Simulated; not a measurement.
# Phonon-limited resistivity of LuH2 (Fm-3m), part 2 of 3

Question: is the lattice of LuH2 (Fm-3m) stable, and if so, what are its coupling constant and resistivity?

DFT PBEsol, scalar-relativistic, plane waves, PAW.

So far. Step 3 (Relaxation): The largest force is now zero by symmetry and the largest stress component 0.030 GPa, small enough for phonons. Step 4 (Phonons: q 2×2×2, k 6×6×6): Among the solved wavevectors the lowest mode, translations apart, is 87 cm⁻¹, so these are real on this k mesh. The relaxed cell has a = 4.958 Å (conventional setting).

## (5) Resistivity: q 2×2×2, k 6×6×6, scattering 8×8×8

A first run on coarse meshes.

input.yaml reads:

```yaml
crystal:
  lattice:
    - [0.0, 2.4792260564, 2.4792260564]
    - [2.4792260564, 0.0, 2.4792260564]
    - [2.4792260564, 2.4792260564, 0.0]
  atoms:
    - { symbol: Lu, position: [0.0, 0.0, 0.0] }
    - { symbol: H, position: [0.25, 0.25, 0.25] }
    - { symbol: H, position: [0.75, 0.75, 0.75] }
kpoints:
  mp_grid: { grid: [6, 6, 6] }
hamiltonian:
  xc: pbesol
scf:
  occupations: { method: methfessel_paxton, width: 0.2 }
output:
  eigenvalues: true
phonons:
  method: dfpt
  qmesh: [2, 2, 2]
  temperatures: { t_max: 1000, t_step: 50 }
  qpath:
    path:
      - [[0.0, 0.0, 0.0], [0.5, 0.0, 0.5], [0.625, 0.25, 0.625]]
      - [[0.375, 0.375, 0.75], [0.0, 0.0, 0.0], [0.5, 0.5, 0.5], [0.5, 0.25, 0.75], [0.5, 0.0, 0.5]]
    npoints: 10
  electrical_resistivity:
    mesh: [8, 8, 8]
    temperatures: [20.0, 50.0, 80.0, 100.0, 150.0, 200.0, 273.0, 300.0, 400.0, 500.0, 600.0, 800.0]
  superconductivity: { mesh: [8, 8, 8], eliashberg_equations: false }
  electron_occupations: "off"
```

Launch:

```
dft run input.yaml --threads 8 --pin off --max-ram 16384MiB --backend cpu --events-out ev --progress --plain --runs-dir out
```

Numbers of over 12 decimals in the logs are rounded to 6 here.

The program printed:

```text
[...]
Crystal: 3 atoms, lattice volume = 30.477 Å³
Basis set: ecut = 420 eV, 609 PW (Γ), exchange–correlation on 48×48×48 points (8 copies of the dense FFT grid, shifted against one another)
Bands: 18, of which v1, the nominal top of the filled ones, is band 14 counted from 1 (13 counted from 0)
Symmetry: 48 space group operations
k-points: 16 of 216
[...]
SCF iter   1: F=—  HF=-14644.952891 eV  |F-HF|=—  |Δ(HF+E_count)|=         —  Δρ=6.98e-3  dr2=9.37e-3  ethr=1.77e-3  ⟨swp⟩=5.3  Hψ=1618  notcnv=0
[...]
SCF iter   8: F=-14644.947733 eV  HF=-14644.947733 eV  |F-HF|=1.82e-12  |Δ(HF+E_count)|=  1.78e-10  S|Δr|=    0.00e0  Δρ=1.82e-7  dr2=3.62e-12  ethr=1.00e-12  ⟨swp⟩=9.0  Hψ=2331  notcnv=0
SCF 1 converged in 8 iterations: F = -14644.947733 eV  dr2 = 3.62e-12
[...]
SCF iter   1: F=—  HF=-14644.952891 eV  |F-HF|=—  |Δ(HF+E_count)|=         —  Δρ=6.98e-3  dr2=9.37e-3  ethr=1.77e-3  ⟨swp⟩=5.3  Hψ=1618  notcnv=0
[...]
SCF iter   8: F=-14644.947733 eV  HF=-14644.947733 eV  |F-HF|=7.28e-12  |Δ(HF+E_count)|=  1.78e-10  S|Δr|=    0.00e0  Δρ=1.82e-7  dr2=3.60e-12  ethr=1.00e-12  ⟨swp⟩=3.8  Hψ=1410  notcnv=0
SCF 2 converged in 8 iterations: F = -14644.947733 eV  dr2 = 3.60e-12
[...]
SCF converged after 8 iterations
[...]
Free energy (F): -14644.947733 eV
[...]
Internal energy: -14644.947930 eV  (E = F + TS)
E sigma→0 (E₀):  -14644.947782 eV
Entropy (-TS):   0.000197 eV (0.066 meV/atom)
Fermi energy:    13.928604 eV
[...]
--- Band table (eV; the first three rows and the last of 16) ---
  k-point 0: bands = [... 10 lower, 9.1073, 9.1073, 13.4885, 15.2123, 15.2123, 15.2123, 18.1848, 18.1848]
  k-point 1: bands = [... 10 lower, 9.0857, 9.1080, 11.6111, 15.5211, 15.5211, 17.7989, 17.8770, 17.8770]
  k-point 2: bands = [... 10 lower, 9.0762, 9.1095, 10.2405, 15.5119, 15.5119, 18.5998, 18.5998, 19.1450]
  k-point 15: bands = [... 10 lower, 9.0720, 9.2047, 9.6759, 12.2082, 16.5031, 20.1242, 20.3842, 20.6697]
[...]
ASR residual: 5.951e-5 → 0.000e0 eV/Å²; symmetrization residual: 9.730e-9 eV/Å²
  ASR residual per site (eV/Å²): 2.51e-5 5.95e-5 5.95e-5
  Γ frequencies (cm⁻¹): 0.00 0.00 0.00 982.70 982.70 982.70 1212.35 1212.35 1212.35
--- Phonons (arbitrary-q DFPT): 3 irreducible q on the 2×2×2 mesh ---
[...]
interpolated dispersion: 62 rows × 9 modes
[...]
--- Electrical resistivity: potentials and phonons of a 2×2×2 supercell ---
  scattering by harmonic phonons alone, with no dipole-dipole term; scattering by other electrons, impurities, surfaces and spin disorder is left out, and so is spin–orbit coupling
  the resistivity is that of a variational response, whose dependence on the energy is improved iteratively
  at the Fermi level of each mesh (of a tensor a third of its trace):
           mesh   spin    states/(eV spin)  plasma energy (eV)         λ      λ_tr    ħω_log (meV)
          8×8×8                     0.2908              5.0594    0.2546    0.3247          25.911
          4×4×4                     0.3270              5.3757    0.2793    0.3606          27.282
  resistivity on the deck's mesh, µΩ·cm:
     T (K)       trace/3  mesh converged            xx            yy            zz    lowest order   relaxation time
     20.00     6.1556e-3              no     6.1556e-3     6.1556e-3     6.1556e-3       1.4874e-2         7.6300e-3
     50.00     5.3981e-1              no     5.3981e-1     5.3981e-1     5.3981e-1       7.7185e-1         5.0668e-1
     80.00      1.8486e0              no      1.8486e0      1.8486e0      1.8486e0        2.0927e0          1.5753e0
    100.00      2.7660e0              no      2.7660e0      2.7660e0      2.7660e0        2.9865e0          2.3130e0
    150.00      4.9058e0              no      4.9058e0      4.9058e0      4.9058e0        5.1359e0          4.0544e0
    200.00      6.9417e0              no      6.9417e0      6.9417e0      6.9417e0        7.2395e0          5.7269e0
    273.00      9.9921e0              no      9.9921e0      9.9921e0      9.9921e0        1.0448e1          8.2515e0
    300.00      1.1176e1              no      1.1176e1      1.1176e1      1.1176e1        1.1703e1          9.2372e0
    400.00      1.5830e1              no      1.5830e1      1.5830e1      1.5830e1        1.6639e1          1.3134e1
    500.00      2.0776e1              no      2.0776e1      2.0776e1      2.0776e1        2.1864e1          1.7302e1
    600.00      2.5855e1             yes      2.5855e1      2.5855e1      2.5855e1        2.7213e1          2.1597e1
    800.00      3.6095e1             yes      3.6095e1      3.6095e1      3.6095e1        3.7993e1          3.0278e1
  mean free path at 20 K (of a tensor a third of its trace): 25466 nm by what each carries, 22544 by the Fermi surface alone
[...]
the resistivity times a path that all electrons share, by the Fermi surface of the deck's mesh alone (a third of the trace): 1.388e-15 Ω·m²
  not converged in the mesh (λ; λ_tr; the resistivity at 20 K by 15.71 %; the resistivity at 50 K by 5.44 %; the resistivity at 80 K by 4.80 %; the resistivity at 100 K by 4.50 %; the resistivity at 150 K by 4.12 %; the resistivity at 200 K by 3.93 %; the resistivity at 273 K by 3.64 %; the resistivity at 300 K by 3.50 %; the resistivity at 400 K by 2.93 %; the resistivity at 500 K by 2.28 %): between neighbouring me [...]
  vibrations of 8 cells: unjudged by the run; compare a larger repeat
  the changes of the potential over all sites missed a rigid shift's by 0.00 % (the site terms' by 0.10 %)
  between the force constants' wavevectors the phonons are obtained by Fourier interpolation alone: phonons.electron_occupations is off
--- Superconductivity: potentials and phonons of a 2×2×2 supercell ---
  pairing by harmonic phonons, in the closed forms alone; spin fluctuations are left out, and so is spin–orbit coupling
           mesh         λ    ħω_log (meV)  μ* declared at (meV)
          8×8×8    0.2546          25.911               71.327
          4×4×4    0.2793          27.282               73.757
  λ by the species' shares of the modes' patterns: Lu 0.1881, H 0.0665
  transition temperature on the deck's mesh (K), isotropic and anisotropic, restricted to the Fermi surface (FSR) and over the full bandwidth (FBW), and the last with the density of states resolved in a narrower window:
        μ*   McMillan   Allen–Dynes      iso. FSR      iso. FBW    aniso. FSR    aniso. FBW  narrow window
      0.08      0.079         0.080             -             -             -             -              -
      0.10      0.021         0.021             -             -             -             -              -
      0.12      0.003         0.003             -             -             -             -              -
      0.13      0.001         0.001             -             -             -             -              -
      0.14      0.000         0.000             -             -             -             -              -
      0.16      0.000         0.000             -             -             -             -              -
      0.20      0.000         0.000             -             -             -             -              -
  not judged without the Eliashberg equations: between neighbouring meshes, the two finest first, λ moves by 9.72 %
  vibrations of 8 cells: unjudged by the run; compare a larger repeat
[...]
```

Elapsed: 13 s, on 8 threads of Arm Neoverse N1, shared host; peak memory 0.52 GiB; 77 s of CPU time.

Numbers from this step:

- resistivity at 300 K: 11.18 μΩ cm
- coupling constant λ: 0.2546
- density of states at the Fermi level: 0.2908 states/eV a spin and cell
- log mean phonon energy ħω_log: 25.91 meV
- transport coupling constant λ_tr: 0.3247, 0.3247, 0.3247 (xx, yy, zz)
- Drude plasma energy: 5.059, 5.059, 5.059 eV (xx, yy, zz)
- resistivity times mean free path: 13.88, 13.88, 13.88 × 10⁻¹⁶ Ω m² (xx, yy, zz)
- second-moment phonon energy ħω₂: 71.33 meV

The Eliashberg function α²F has structure finer than the step of the table below, so its rows give means over 5 meV, whole bins alone (the curve runs from 0.587 to 150 meV). Peaks (meV: height): α²F 15.9: 0.387, 132.1: 0.250, 139.2: 0.493, 141.5: 0.448; α²F tr 15.9: 0.531, 130.9: 0.344, 139.2: 0.602, 141.5: 0.657.

Eliashberg function α²F against phonon energy; means over each step:

| phonon energy (meV) | α²F | α²F tr |
| --- | --- | --- |
| 5 | 0.00110 | 2.2e-4 |
| 10 | 0.0368 | 0.0437 |
| 15 | 0.213 | 0.279 |
| 20 | 0.0248 | 0.0410 |
| 25 | 0 | 0 |
| 30 | 0 | 0 |
| 35 | 0 | 0 |
| 40 | 0 | 0 |
| 45 | 0 | 0 |
| 50 | 0 | 0 |
| 55 | 0 | 0 |
| 60 | 0 | 0 |
| 65 | 0 | 0 |
| 70 | 0 | 0 |
| 75 | 0 | 0 |
| 80 | 0 | 0 |
| 85 | 0 | 0 |
| 90 | 0 | 0 |
| 95 | 0 | 0 |
| 100 | 0 | 0 |
| 105 | 0 | 0 |
| 110 | 0 | 0 |
| 115 | 0 | 0 |
| 120 | 1.1e-4 | 1.9e-5 |
| 125 | 0.0230 | 0.0224 |
| 130 | 0.190 | 0.261 |
| 135 | 0.140 | 0.182 |
| 140 | 0.385 | 0.500 |
| 145 | 0.153 | 0.146 |

Resistivity, by row:

| T (K) | ρ_xx (μΩ cm) | ρ_yy | ρ_zz | ρ by Ziman's lowest order, mean | ρ by relaxation times, mean | within 2 % of the coarser mesh |
| --- | --- | --- | --- | --- | --- | --- |
| 20 | 0.006156 | 0.006156 | 0.006156 | 0.01487 | 0.00763 | no |
| 50 | 0.5398 | 0.5398 | 0.5398 | 0.7718 | 0.5067 | no |
| 80 | 1.849 | 1.849 | 1.849 | 2.093 | 1.575 | no |
| 100 | 2.766 | 2.766 | 2.766 | 2.987 | 2.313 | no |
| 150 | 4.906 | 4.906 | 4.906 | 5.136 | 4.054 | no |
| 200 | 6.942 | 6.942 | 6.942 | 7.24 | 5.727 | no |
| 273 | 9.992 | 9.992 | 9.992 | 10.45 | 8.252 | no |
| 300 | 11.18 | 11.18 | 11.18 | 11.7 | 9.237 | no |
| 400 | 15.83 | 15.83 | 15.83 | 16.64 | 13.13 | no |
| 500 | 20.78 | 20.78 | 20.78 | 21.86 | 17.3 | no |
| 600 | 25.85 | 25.85 | 25.85 | 27.21 | 21.6 | yes |
| 800 | 36.09 | 36.09 | 36.09 | 37.99 | 30.28 | yes |

Some states were left unconverged by the eigensolver. By its own test the run is not converged in the mesh. λ = 0.255 and 11.2 μΩ cm at 300 K. By the run's own test λ moves by 10 % between its two finest scattering meshes.

## (6) Coupling and resistivity: q 2×2×2, k 8×8×8, scattering 12×12×12

The next rung changes the k mesh of the density and its response; the scattering mesh, which samples the Fermi surface.

Changes to input.yaml since step 5:

```diff
@@ -10,3 +10,3 @@
 kpoints:
-  mp_grid: { grid: [6, 6, 6] }
+  mp_grid: { grid: [8, 8, 8] }
 hamiltonian:
@@ -27,5 +27,4 @@
   electrical_resistivity:
-    mesh: [8, 8, 8]
+    mesh: [12, 12, 12]
     temperatures: [20.0, 50.0, 80.0, 100.0, 150.0, 200.0, 273.0, 300.0, 400.0, 500.0, 600.0, 800.0]
-  superconductivity: { mesh: [8, 8, 8], eliashberg_equations: false }
-  electron_occupations: "off"
+  superconductivity: { mesh: [12, 12, 12] }
```

The program printed:

```text
[...]
Crystal: 3 atoms, lattice volume = 30.477 Å³
Basis set: ecut = 420 eV, 609 PW (Γ), exchange–correlation on 48×48×48 points (8 copies of the dense FFT grid, shifted against one another)
Bands: 18, of which v1, the nominal top of the filled ones, is band 14 counted from 1 (13 counted from 0)
Symmetry: 48 space group operations
k-points: 29 of 512
[...]
not converged in the mesh (λ): between neighbouring meshes, the two finest first, λ moves by 2.18 % and 16.08 % and the anisotropic transition temperature over the full bandwidth at μ* = 0.13 by nothing (neither mesh has one) and nothing (neither mesh has one); converged means that the two finest part by at most 2.00 % and 5.00 %
  vibrations of 8 cells: unjudged by the run; compare a larger repeat
[...]
[key lines of the parts left out:]
SCF converged after 8 iterations
Free energy (F): -14644.942017 eV
Fermi energy:    13.814046 eV
```

It took 24 s on 8 threads; peak memory 0.57 GiB; 2.5 min of CPU time.

This step gave:

```
zero point energy                                 : 0.4246 eV/cell
highest frequency, solved or plainly interpolated : 1183 cm⁻¹
Debye temperature (second moment)                 : 1656 K
resistivity at 300 K                              : 11.36 μΩ cm
coupling constant λ                               : 0.258
density of states at the Fermi level              : 0.2893 states/eV a spin and cell
log mean phonon energy ħω_log                     : 24.98 meV
transport coupling constant λ_tr                  : 0.3336, 0.3336, 0.3336 (xx, yy, zz)
Drude plasma energy                               : 5.111, 5.111, 5.111 eV (xx, yy, zz)
resistivity times mean free path                  : 13.76, 13.76, 13.76 × 10⁻¹⁶ Ω m² (xx, yy, zz)
second-moment phonon energy ħω₂                   : 70.34 meV
```

Some states were left unconverged by the eigensolver. By its own test the run is not converged in the mesh. λ = 0.258 and 11.4 μΩ cm at 300 K, against 0.255 and 11.2 in the run with q 2×2×2, k 6×6×6, scattering 8×8×8 (+1.3 % and +1.6 %).

## (7) Coupling and resistivity: q 3×3×3, k 9×9×9, scattering 16×16×16

The next rung changes the q mesh, which sets the reach of the force constants and couplings; the k mesh of the density and its response; the scattering mesh, which samples the Fermi surface; the phonon self-energy between the q points, now taken in.

input.yaml, the sections that differ from step 6:

```yaml
kpoints:
  mp_grid: { grid: [9, 9, 9] }
phonons:
  method: dfpt
  qmesh: [3, 3, 3]
  temperatures: { t_max: 1000, t_step: 50 }
  qpath:
    path:
      - [[0.0, 0.0, 0.0], [0.5, 0.0, 0.5], [0.625, 0.25, 0.625]]
      - [[0.375, 0.375, 0.75], [0.0, 0.0, 0.0], [0.5, 0.5, 0.5], [0.5, 0.25, 0.75], [0.5, 0.0, 0.5]]
    npoints: 10
  electrical_resistivity:
    mesh: [16, 16, 16]
    temperatures: [20.0, 50.0, 80.0, 100.0, 150.0, 200.0, 273.0, 300.0, 400.0, 500.0, 600.0, 800.0]
  superconductivity: { mesh: [16, 16, 16] }
# crystal, hamiltonian, scf, output: as in step 6
```

The program printed:

```text
[...]
Crystal: 3 atoms, lattice volume = 30.477 Å³
Basis set: ecut = 420 eV, 609 PW (Γ), exchange–correlation on 48×48×48 points (8 copies of the dense FFT grid, shifted against one another)
Bands: 18, of which v1, the nominal top of the filled ones, is band 14 counted from 1 (13 counted from 0)
Symmetry: 48 space group operations
k-points: 35 of 729
[...]
none_found: no transition down to 0.1 K
[...]
converged in the mesh: between neighbouring meshes, the two finest first, λ moves by 1.61 % and 10.12 % and the anisotropic transition temperature over the full bandwidth at μ* = 0.13 by nothing (neither mesh has one) and nothing (neither mesh has one); converged means that the two finest part by at most 2.00 % and 5.00 %
  vibrations of 27 cells: unjudged by the run; compare a larger repeat
[...]
[key lines of the parts left out:]
SCF converged after 10 iterations
Free energy (F): -14644.944846 eV
Fermi energy:    13.748045 eV
```

Wall time 2.4 min (8 threads); peak memory 2.9 GiB; 18 min of CPU time.

This step gave:

- zero point energy: 0.4276 eV/cell
- highest frequency, solved or plainly interpolated: 1205 cm⁻¹
- Debye temperature (second moment): 1669 K
- resistivity at 300 K: 11.77 μΩ cm
- coupling constant λ: 0.2697
- density of states at the Fermi level: 0.2881 states/eV a spin and cell
- log mean phonon energy ħω_log: 24.78 meV
- transport coupling constant λ_tr: 0.3475, 0.3475, 0.3475 (xx, yy, zz)
- Drude plasma energy: 5.122, 5.122, 5.122 eV (xx, yy, zz)
- second-moment phonon energy ħω₂: 70.26 meV

(Part 2 of 3 ends here.)

[Logs are printed without paths, hosts, clocks, repeated set-up lines and the standing remarks that a program may print on its own settings, such as how far it seeks lower states.]

[Hosts, paths, dates, database ids (printed as entryN), source tags and the programs' standing remarks are cut or masked in the printed files.]
